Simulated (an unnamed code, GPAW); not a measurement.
# Dielectric function and optical constants of NaNiCl3 (model structure)

Aim: the dielectric function of NaNiCl3 (model structure), and the optical constants that follow from it. The structure is a model built here, which may or may not match a known phase. It was built so: All F replaced by Cl and K replaced by Na in the Pm-3m structure of KNiF3. The cell is first relaxed with the unnamed code.

Main program and level: GPAW 26.7.0; DFT, RPBE, plane-wave PAW (GPAW data sets), scalar-relativistic, RPA, optical limit.

### Step 1. The structure

Symmetry: Pm-3m, No. 221, cubic system. The conventional cell has a = 4.708 Å, b = 4.708 Å, c = 4.708 Å, α = 90.00°, β = 90.00°, γ = 90.00°. Nearest to Ni lie 6 Cl at 2.35 Å. Nearest to Cl lie 2 Ni at 2.35 Å and 4 Na at 3.33 Å. Na has 12 Cl at 3.33 Å nearest. All F replaced by Cl and K replaced by Na in the Pm-3m structure of KNiF3. Farther neighbours and most contacts between anions are not listed.

### Step 2. Relaxation

Spectra hang on bond lengths, so the cell is first brought to its minimum.

This step: DFT, RPBE, plane-wave PAW, default files, scalar-relativistic, relaxation (unnamed code).

Contents of input.yaml:

```yaml
crystal:
  lattice:
    - [4.70843373, 0.0, 0.0]
    - [0.0, 4.70843373, 0.0]
    - [0.0, 0.0, 4.70843373]
  atoms:
    - { symbol: Ni, position: [0.5, 0.5, 0.5], spin: 1.0 }
    - { symbol: Cl, position: [0.5, 0.0, 0.5] }
    - { symbol: Cl, position: [0.0, 0.5, 0.5] }
    - { symbol: Cl, position: [0.5, 0.5, 0.0] }
    - { symbol: Na, position: [0.0, 0.0, 0.0] }
magnetization:
  spin_polarized: true
kpoints:
  mp_grid: { grid: [5, 5, 5] }
scf:
  occupations: { method: fermi_dirac, width: 0.05 }
hamiltonian:
  xc: rpbe
output:
  forces: true
  stress: true
relax:
  f_tol: 0.02
  max_steps: 50
  cell: {}
```

Run with:

```
$ dft run input.yaml --threads 1 --pin off --max-ram 4096MiB --backend cpu --events-out ev --progress --plain --runs-dir out
```

Numbers of over 12 decimals in the logs are rounded to 6 here.

Output:

```text
Engine: dft, x86_64-unknown-linux-gnu
Pseudopotentials: kind: paw
Pseudopotential: Ni, paw, valence charge 18, recommended cutoff 420 eV (normal), Ni.paw
Pseudopotential: Cl, paw, valence charge 7, recommended cutoff 420 eV (normal), Cl.paw
Pseudopotential: Na, paw, valence charge 9, recommended cutoff 420 eV (normal), Na.paw
Functional definition: RPBE
  parameter kappa = 0.804
  parameter beta = 0.066725
  exchange = rpbe_x(kappa = kappa, mu = beta*pi^2/3)
  correlation = pbe_c(beta = beta)
Crystal: 5 atoms, lattice volume = 104.383 Å³
Basis set: ecut = 420 eV, 2007 PW (Γ), exchange–correlation on 64×64×64 points (8 copies of the dense FFT grid, shifted against one another)
Bands: 30, of which v1, the nominal top of the filled ones, is band 24 counted from 1 (23 counted from 0)
Symmetry: 48 space group operations
Space group: Pm-3m (ITA 221), of the structure as read, at distance tolerance 4.7e-5 Å
Magnetic group: BNS 221.92 (UNI 1594), of the structure as read, at distance tolerance 4.7e-5 Å
k-points: 10 of 125
Non-local potential: Ni, projectors of the file, l = 0: 3, l = 1: 2, l = 2: 3, l = 3: 1
Non-local potential: Cl, projectors of the file, l = 0: 2, l = 1: 2, l = 2: 2
Non-local potential: Na, projectors of the file, l = 0: 3, l = 1: 2, l = 2: 1
PAW form: soft (Blöchl's): semilocal exchange-correlation on the pseudo side does not see the compensation charge
PAW frozen core: Ni, regenerated for the run's functional, and the local potential with it (the file was generated under x = pbe(κ = 0.804, μ = 0.219515), c = pbe(β = 0.066725))
PAW frozen core: Cl, regenerated for the run's functional, and the local potential with it (the file was generated under x = pbe(κ = 0.804, μ = 0.219515), c = pbe(β = 0.066725))
PAW frozen core: Na, regenerated for the run's functional, and the local potential with it (the file was generated under x = pbe(κ = 0.804, μ = 0.219515), c = pbe(β = 0.066725))
PAW one-centre angular grid: Ni, 590 points (default); XC on 64 Gauss nodes
PAW one-centre angular grid: Cl, 110 points (default); XC on 64 Gauss nodes
PAW one-centre angular grid: Na, 110 points (default); XC on 64 Gauss nodes
Initial density: superposition of atomic densities (chi_scale 0.1, normalization cell, long waves kept (reshape's long-wave potential 0.01 eV rms))
Starting moments: Σ|m| = 1 μB on 1 of 5 sites
Initial wavefunctions: pseudopotential atomic-orbital guess
Functional: x = rpbe, c = pbe(β = 0.066725)
SCF iter   1: F=—  HF=-10589.390450 eV  |F-HF|=—  |Δ(HF+E_count)|=         —  Δρ=1.20e-1 (↑7.83e-2 ↓1.20e-1)  dr2=3.23e1  dr2_m=4.55e-1  M=0.852 μB ∫|m|=0.853 μB  β_m=0.30  ethr=3.10e-3  ⟨swp⟩=6.3  Hψ=2614  notcnv=0
Mixer restart at iter 1: flushing history
preconditioner: auto → Kerker (q_TF=auto, 2.397 Å⁻¹)  [metal: Δε(μ)=0.054 eV  Ē_g=10.369 eV  σ=0.050 eV  W_gap=0.26  n_scr=26 (ndim 8)  ℏωp=20.6 eV  f_vac=0.007  D(μ)=5.76/eV (n_scr^D=56)]
spin=Collinear: Kerker preconditioning applied to the charge; magnetization (m = ρ↑ − ρ↓) channel mixes plain (no charge-response kernel on spin).
SCF iter   2: F=—  HF=-10588.740634 eV  |F-HF|=—  |Δ(HF+E_count)|=   6.50e-1  Δρ=2.93e-2 (↑1.97e-2 ↓2.93e-2)  dr2=2.09e0  dr2_m=5.66e-2  M=0.885 μB ∫|m|=0.889 μB  β_m=0.32  ethr=3.10e-3  ⟨swp⟩=3.2  Hψ=1631  notcnv=0  defer=20
preconditioner: auto → Resta (q_TF=auto, 2.397 Å⁻¹)  ε∞=4.9  [insulator: Δε(μ)=0.155 eV  Ē_g=10.352 eV  σ=0.050 eV  W_gap=0.58  n_scr=26 (ndim 8)  ℏωp=20.6 eV  f_vac=0.009  D(μ)=1.46/eV (n_scr^D=6)  ε∞_Penn≈4.9]
spin=Collinear: Resta preconditioning applied to the charge; magnetization (m = ρ↑ − ρ↓) channel mixes plain (no charge-response kernel on spin).
SCF iter   3: F=—  HF=-10588.365572 eV  |F-HF|=—  |Δ(HF+E_count)|=   3.75e-1  Δρ=1.96e-2 (↑1.28e-2 ↓1.96e-2)  dr2=1.08e0  dr2_m=2.46e-2  M=0.885 μB ∫|m|=0.889 μB  β_m=0.51  ethr=3.10e-3  ⟨swp⟩=2.2  Hψ=924  notcnv=0  defer=20
SCF iter   4: F=—  HF=-10588.139172 eV  |F-HF|=—  |Δ(HF+E_count)|=   2.26e-1  Δρ=7.82e-3 (↑5.76e-3 ↓7.82e-3)  dr2=1.05e-1  dr2_m=1.71e-3  M=0.908 μB ∫|m|=0.914 μB  β_m=0.76  ethr=2.26e-3  ⟨swp⟩=2.5  Hψ=1255  notcnv=0  defer=20
SCF iter   5: F=—  HF=-10588.171647 eV  |F-HF|=—  |Δ(HF+E_count)|=         —  Δρ=5.06e-3 (↑1.19e-3 ↓5.06e-3)  dr2=2.24e-2  dr2_m=6.03e-3  M=0.944 μB ∫|m|=0.950 μB  β_m=0.76  ethr=2.18e-4  ⟨swp⟩=2.8  Hψ=1186  notcnv=0  defer=20
Mixer restart at iter 5: flushing history
SCF iter   6: F=—  HF=-10588.181530 eV  |F-HF|=—  |Δ(HF+E_count)|=   9.88e-3  Δρ=4.07e-3 (↑4.07e-3 ↓3.02e-3)  dr2=3.11e-2  dr2_m=2.86e-4  M=0.941 μB ∫|m|=0.947 μB  β_m=0.62  ethr=4.66e-5  ⟨swp⟩=2.0  Hψ=1180  notcnv=0  defer=20
SCF iter   7: F=—  HF=-10588.173947 eV  |F-HF|=—  |Δ(HF+E_count)|=   7.58e-3  Δρ=2.88e-3 (↑5.01e-4 ↓2.88e-3)  dr2=7.07e-3  dr2_m=1.83e-3  M=0.958 μB ∫|m|=0.964 μB  β_m=0.65  ethr=4.66e-5  ⟨swp⟩=2.0  Hψ=1319  notcnv=0  defer=20
SCF iter   8: F=—  HF=-10588.173804 eV  |F-HF|=—  |Δ(HF+E_count)|=   1.44e-4  Δρ=9.10e-4 (↑3.24e-4 ↓9.10e-4)  dr2=5.87e-4  dr2_m=2.67e-4  M=0.963 μB ∫|m|=0.969 μB  β_m=0.67  ethr=1.47e-5  ⟨swp⟩=2.2  Hψ=866  notcnv=0  defer=20
SCF iter   9: F=—  HF=-10588.173960 eV  |F-HF|=—  |Δ(HF+E_count)|=   1.57e-4  Δρ=9.93e-5 (↑9.93e-5 ↓5.08e-5)  dr2=1.97e-5  dr2_m=2.71e-6  M=0.966 μB ∫|m|=0.972 μB  β_m=0.74  ethr=1.22e-6  ⟨swp⟩=2.4  Hψ=934  notcnv=0  defer=20
SCF iter  10: F=—  HF=-10588.174107 eV  |F-HF|=—  |Δ(HF+E_count)|=   1.47e-4  Δρ=3.02e-5 (↑3.02e-5 ↓2.84e-5)  dr2=2.98e-6  dr2_m=4.37e-7  M=0.967 μB ∫|m|=0.973 μB  β_m=0.87  ethr=4.11e-8  ⟨swp⟩=2.0  Hψ=922  notcnv=0  defer=20
SCF iter  11: F=—  HF=-10588.174115 eV  |F-HF|=—  |Δ(HF+E_count)|=   7.43e-6  Δρ=1.25e-5 (↑7.13e-6 ↓1.25e-5)  dr2=4.96e-7  dr2_m=1.79e-8  M=0.967 μB ∫|m|=0.973 μB  β_m=0.93  ethr=6.21e-9  ⟨swp⟩=2.0  Hψ=914  notcnv=0  defer=20
SCF iter  12: F=—  HF=-10588.174116 eV  |F-HF|=—  |Δ(HF+E_count)|=   8.87e-7  Δρ=3.06e-6 (↑1.87e-6 ↓3.06e-6)  dr2=3.58e-8  dr2_m=1.47e-9  M=0.967 μB ∫|m|=0.973 μB  β_m=0.97  ethr=1.03e-9  ⟨swp⟩=2.0  Hψ=924  notcnv=0  defer=20
SCF iter  13: F=-10588.174116 eV  HF=-10588.174116 eV  |F-HF|=8.88e-10  |Δ(HF+E_count)|=   1.76e-8  Δρ=1.34e-6 (↑1.34e-6 ↓6.30e-7)  dr2=2.03e-9  dr2_m=5.16e-10  M=0.967 μB ∫|m|=0.973 μB  ethr=7.45e-11  ⟨swp⟩=1.9  Hψ=1849  notcnv=0
SCF 1 converged in 13 iterations: F = -10588.174116 eV  dr2 = 2.03e-9
  greatest PAW one-centre occupation: 1.001 electrons in one spin orbital (limit 2), on the Ni atom at site 0 (counted from 0), in its partial waves of l = 1
[...]
preconditioner: auto → Resta (q_TF=auto, 2.366 Å⁻¹)  ε∞=4.5  [insulator: Δε(μ)=0.148 eV  Ē_g=10.502 eV  σ=0.050 eV  W_gap=0.55  n_scr=26 (ndim 8)  ℏωp=19.8 eV  f_vac=0.150  D(μ)=1.35/eV (n_scr^D=6)  ε∞_Penn≈4.5]
spin=Collinear: Resta preconditioning applied to the charge; magnetization (m = ρ↑ − ρ↓) channel mixes plain (no charge-response kernel on spin).
SCF iter   2: F=—  HF=-10588.242873 eV  |F-HF|=—  |Δ(HF+E_count)|=   3.09e-2  Δρ=1.72e-4 (↑1.16e-4 ↓1.72e-4)  dr2=7.10e-6  dr2_m=2.75e-6  M=1.163 μB ∫|m|=1.172 μB  β_m=0.58  ethr=9.77e-8  ⟨swp⟩=2.0  Hψ=1114  notcnv=0
SCF iter   3: F=—  HF=-10588.247997 eV  |F-HF|=—  |Δ(HF+E_count)|=   5.12e-3  Δρ=5.42e-5 (↑3.65e-5 ↓5.42e-5)  dr2=1.65e-6  dr2_m=2.93e-7  M=1.163 μB ∫|m|=1.172 μB  β_m=0.70  ethr=1.48e-8  ⟨swp⟩=2.0  Hψ=1003  notcnv=0
SCF iter   4: F=—  HF=-10588.248462 eV  |F-HF|=—  |Δ(HF+E_count)|=   4.65e-4  Δρ=2.13e-5 (↑2.13e-5 ↓1.81e-5)  dr2=5.63e-7  dr2_m=1.38e-7  M=1.163 μB ∫|m|=1.173 μB  β_m=0.75  ethr=3.45e-9  ⟨swp⟩=2.0  Hψ=1064  notcnv=0
SCF iter   5: F=—  HF=-10588.248504 eV  |F-HF|=—  |Δ(HF+E_count)|=   4.20e-5  Δρ=2.49e-5 (↑8.69e-6 ↓2.49e-5)  dr2=1.10e-6  dr2_m=8.05e-8  M=1.163 μB ∫|m|=1.173 μB  β_m=0.81  ethr=1.17e-9  ⟨swp⟩=2.0  Hψ=1089  notcnv=0
SCF iter   6: F=—  HF=-10588.248511 eV  |F-HF|=—  |Δ(HF+E_count)|=   6.28e-6  Δρ=1.02e-5 (↑1.02e-5 ↓5.63e-6)  dr2=1.40e-7  dr2_m=9.11e-9  M=1.164 μB ∫|m|=1.173 μB  β_m=0.75  ethr=1.17e-9  ⟨swp⟩=2.0  Hψ=1093  notcnv=0
SCF iter   7: F=—  HF=-10588.248511 eV  |F-HF|=—  |Δ(HF+E_count)|=   2.43e-8  Δρ=5.14e-6 (↑4.18e-6 ↓5.14e-6)  dr2=5.84e-8  dr2_m=4.44e-10  M=1.164 μB ∫|m|=1.173 μB  β_m=0.88  ethr=2.92e-10  ⟨swp⟩=2.0  Hψ=1000  notcnv=0
SCF iter   8: F=—  HF=-10588.248511 eV  |F-HF|=—  |Δ(HF+E_count)|=   1.28e-7  Δρ=1.56e-6 (↑6.94e-7 ↓1.56e-6)  dr2=3.95e-9  dr2_m=2.18e-10  M=1.164 μB ∫|m|=1.173 μB  β_m=0.94  ethr=1.22e-10  ⟨swp⟩=2.0  Hψ=886  notcnv=0
SCF iter   9: F=—  HF=-10588.249280 eV  |F-HF|=—  |Δ(HF+E_count)|=   7.69e-4  Δρ=4.00e-6 (↑3.37e-6 ↓4.00e-6)  dr2=6.96e-8  dr2_m=3.46e-9  M=1.164 μB ∫|m|=1.173 μB  β_m=0.94  ethr=8.22e-12  ⟨swp⟩=3.3  Hψ=1497  notcnv=0
SCF iter  10: F=—  HF=-10588.249280 eV  |F-HF|=—  |Δ(HF+E_count)|=   2.03e-8  Δρ=3.93e-6 (↑3.25e-6 ↓3.93e-6)  dr2=6.86e-8  dr2_m=3.30e-9  M=1.164 μB ∫|m|=1.173 μB  β_m=0.97  ethr=8.22e-12  ⟨swp⟩=1.1  Hψ=603  notcnv=0
SCF iter  11: F=—  HF=-10588.249280 eV  |F-HF|=—  |Δ(HF+E_count)|=   9.29e-9  Δρ=3.92e-6 (↑3.28e-6 ↓3.92e-6)  dr2=6.78e-8  dr2_m=3.31e-9  M=1.164 μB ∫|m|=1.173 μB  β_m=0.83  ethr=8.22e-12  ⟨swp⟩=1.0  Hψ=600  notcnv=0
SCF iter  12: F=—  HF=-10588.249280 eV  |F-HF|=—  |Δ(HF+E_count)|=   3.16e-8  Δρ=4.09e-6 (↑3.45e-6 ↓4.09e-6)  dr2=7.43e-8  dr2_m=3.54e-9  M=1.164 μB ∫|m|=1.173 μB  β_m=0.70  ethr=8.22e-12  ⟨swp⟩=1.9  Hψ=651  notcnv=0
SCF iter  13: F=—  HF=-10588.249280 eV  |F-HF|=—  |Δ(HF+E_count)|=   1.14e-7  Δρ=3.52e-6 (↑2.96e-6 ↓3.52e-6)  dr2=5.38e-8  dr2_m=2.72e-9  M=1.164 μB ∫|m|=1.173 μB  β_m=0.68  ethr=8.22e-12  ⟨swp⟩=2.0  Hψ=973  notcnv=0
SCF iter  14: F=—  HF=-10588.249281 eV  |F-HF|=—  |Δ(HF+E_count)|=   1.79e-7  Δρ=2.43e-6 (↑2.02e-6 ↓2.43e-6)  dr2=2.56e-8  dr2_m=1.32e-9  M=1.164 μB ∫|m|=1.173 μB  β_m=0.84  ethr=8.22e-12  ⟨swp⟩=2.0  Hψ=987  notcnv=0
SCF iter  15: F=—  HF=-10588.249281 eV  |F-HF|=—  |Δ(HF+E_count)|=   1.51e-7  Δρ=7.54e-7 (↑6.43e-7 ↓7.54e-7)  dr2=2.73e-9  dr2_m=1.26e-10  M=1.164 μB ∫|m|=1.173 μB  β_m=0.92  ethr=8.22e-12  ⟨swp⟩=2.2  Hψ=1010  notcnv=0
SCF iter  16: F=—  HF=-10588.249281 eV  |F-HF|=—  |Δ(HF+E_count)|=   1.35e-8  Δρ=2.12e-7 (↑1.70e-7 ↓2.12e-7)  dr2=1.56e-10  dr2_m=1.13e-11  M=1.164 μB ∫|m|=1.173 μB  β_m=0.96  ethr=5.68e-12  ⟨swp⟩=2.0  Hψ=990  notcnv=0
SCF iter  17: F=—  HF=-10588.249281 eV  |F-HF|=—  |Δ(HF+E_count)|=   1.36e-9  Δρ=6.49e-8 (↑2.70e-8 ↓6.49e-8)  dr2=8.15e-12  dr2_m=7.84e-13  M=1.164 μB ∫|m|=1.173 μB  β_m=0.98  ethr=1.00e-12  ⟨swp⟩=2.0  Hψ=972  notcnv=0
SCF iter  18: F=—  HF=-10588.249281 eV  |F-HF|=—  |Δ(HF+E_count)|=  4.00e-11  Δρ=1.71e-7 (↑1.04e-7 ↓1.71e-7)  dr2=5.88e-11  dr2_m=1.24e-12  M=1.164 μB ∫|m|=1.173 μB  β_m=0.68  ethr=1.00e-12  ⟨swp⟩=2.0  Hψ=705  notcnv=0  recentre
SCF iter  19: F=-10588.249281 eV  HF=-10588.249281 eV  |F-HF|=3.64e-12  |Δ(HF+E_count)|=  7.28e-12  Δρ=3.07e-8 (↑6.61e-9 ↓3.07e-8)  dr2=1.34e-12  dr2_m=1.94e-13  M=1.164 μB ∫|m|=1.173 μB  ethr=1.00e-12  ⟨swp⟩=3.0  Hψ=1834  notcnv=0
SCF 4 converged in 19 iterations: F = -10588.249281 eV  dr2 = 1.34e-12
relax step   4: F+E_penalty+E_count = -10588.24928082 eV  Δ(F+E_penalty+E_count) = -9.212e-4 eV  max|allowed force component| = 5.454e-29 eV/Å  Δτ_max = 0.0000 Å  P = -0.034 GPa  Ω = 112.845 Å³  stress off target by 3.40e-2 GPa  SCF on the basis re-selected at this cell (its energy is not comparable with the rows above)  (19 SCF iters)
basis re-selected at this cell: Δ(F+E_penalty+E_count) = -9.212e-4 eV, ΔP = -0.008 GPa vs the last step (what re-selecting the basis moved, of the pressure what is left beyond the Pulay correction that the steps carried, after the strain that the cell walked since its last selection, with what the two solves' SCF thresholds leave and, on support functions, any second-order correction that the steps lacked; it is no measure of the basis error at this ecutwfc). The dense FFT grid was sized anew with the basis: this SCF ran on 36×36×36 points, the steps before it on 32×32×32, so part of this shift can come from that change (see relax.cell in the input reference). [rest of the remark cut]
SCF converged after 19 iterations
Magnetization: 1.1635 μB (24.5818 up, 23.4182 down)
Absolute magnetization: 1.1722 μB (∫|ρ↑−ρ↓|, with the PAW one-centre terms)
Spin contamination: 0.0152 ħ² per cell (⟨S²⟩ above its minimum at these occupations)
Per-site moments (μB) at R_I (Å): [(0.991350, 0.996679), (0.040907, 0.996679), (0.040907, 0.996679), (0.040907, 0.996679), (-0.000483235, 1.409516)]
Free energy (F): -10588.249281 eV
Harris-Foulkes:  -10588.249281 eV  (|F-HF|=3.64e-12)
Internal energy: -10588.238159 eV  (E = F + TS)
E sigma→0 (E₀):  -10588.243720 eV
Entropy (-TS):   -0.011122 eV (-2.224 meV/atom)
Fermi energy:    3.924474 eV
--- Per-component energies (eV) ---
  E_band       = -789.509725
  E_kinetic    = 881.510055
  E_local      = -7696.671694  (includes V_loc(G=0)·N_el)
  E_nonlocal   = 842.802180
  E_hartree    = 3134.476346
  E_xc         = -443.943210
  E_vxc        = -522.106093  (∫ρ·V_xc dr)
  E_paw        = -3894.326528  (= ΣΔE_a)
  E_vpaw       = -563.997546  (= ΣTr[D̂ρ^β])
  E_aug_tail   = 0.000784  (compensation charges beyond the density's cutoff)
  E_ewald      = -3411.890949
  E_core_change = -0.195143  (= ΣΔE_core)
  E_smearing   = -0.011122  (= −TS)
  E_closure    = 0.000000  (closes the sum)
  Σ components = -10588.249281   (vs F -10588.249281, Δ=0.00e0)
--- Forces (eV/Å), atoms counted from 1 ---
  atom   1  Ni     0.00000000     0.00000000     0.00000000
  atom   2  Cl     0.00000000     0.00000000    -0.00000000
  atom   3  Cl    -0.00000000    -0.00000000    -0.00000000
  atom   4  Cl    -0.00000000     0.00000000     0.00000000
  atom   5  Na    -0.00000000     0.00000000    -0.00000000
  max |Σ_I F_I| component: 6.39e-29 eV/Å
--- Stress (GPa, compression-positive) ---
       -0.033956       0.000000      -0.000000
        0.000000      -0.033956      -0.000000
       -0.000000      -0.000000      -0.033956
  P = ⅓ Tr σ = -0.0340 GPa (-0.340 kbar)
--- Relaxed structure (3 steps of the walk, 3 accepted, 1 SCFs on fresh bases) ---
  F+E_penalty+E_count = -10588.24928082 eV   max|allowed force component| = 5.454e-29 eV/Å   (the final SCF, on the basis selected at the relaxed cell)
  cell:  # Å, volume = 112.8453 Å³
    - [4.832381, 0, 0]
    - [0, 4.832381, 0]
    - [0, 0, 4.832381]
  atoms:
    - { symbol: Ni, position: [0.5, 0.5, 0.5] }
    - { symbol: Cl, position: [0.5, 0, 0.5] }
    - { symbol: Cl, position: [0, 0.5, 0.5] }
    - { symbol: Cl, position: [0.5, 0.5, 0] }
    - { symbol: Na, position: [0, 0, 0] }
```

It took 13 s on 1 thread of Intel Xeon 6975P-C (Granite Rapids), shared host; peak memory 0.47 GiB.

Step by step:

```csv
step,energy less that of the first step (eV),largest force component (eV/Å),pressure (GPa),volume (Å³)
1,0.0000,0.0000,2.98,104.38
2,-0.0502,0.0000,1.68,107.93
3,-0.0742,0.0000,-0.03,112.85
4*,-0.0752,0.0000,-0.03,112.85
```

Relaxation steps marked * repeat the geometry before them on a plane-wave basis chosen anew for their cell, so energy and pressure can jump there.

The run keeps the 48 symmetry operations that it works with, so distortions that break them were not tested.

```csv
"conventional cell, symmetrised",before,after,change
a (Å),4.708,4.832,+2.6 %
b (Å),4.708,4.832,+2.6 %
c (Å),4.708,4.832,+2.6 %
volume (Å³/atom),20.88,22.57,+8.1 %
```

Final coordinates:

```xyz
5
Lattice="4.8324 0.0000 0.0000 0.0000 4.8324 0.0000 0.0000 0.0000 4.8324" Properties=species:S:1:pos:R:3 pbc="T T T"
Ni    2.4162    2.4162    2.4162
Cl    2.4162    0.0000    2.4162
Cl    0.0000    2.4162    2.4162
Cl    2.4162    2.4162    0.0000
Na    0.0000    0.0000    0.0000
```

The relaxation ends with a pressure of -0.03 GPa.

[end of part 1 of 3]

[Machine, clock and banner lines and Python warnings are left out of the logs.]

[Logs are printed without paths, hosts, clocks, repeated set-up lines and the standing remarks that a program may print on its own settings, such as how far it seeks lower states.]

[Hosts, paths, dates, database ids (printed as entryN), source tags and the programs' standing remarks are cut or masked in the printed files.]
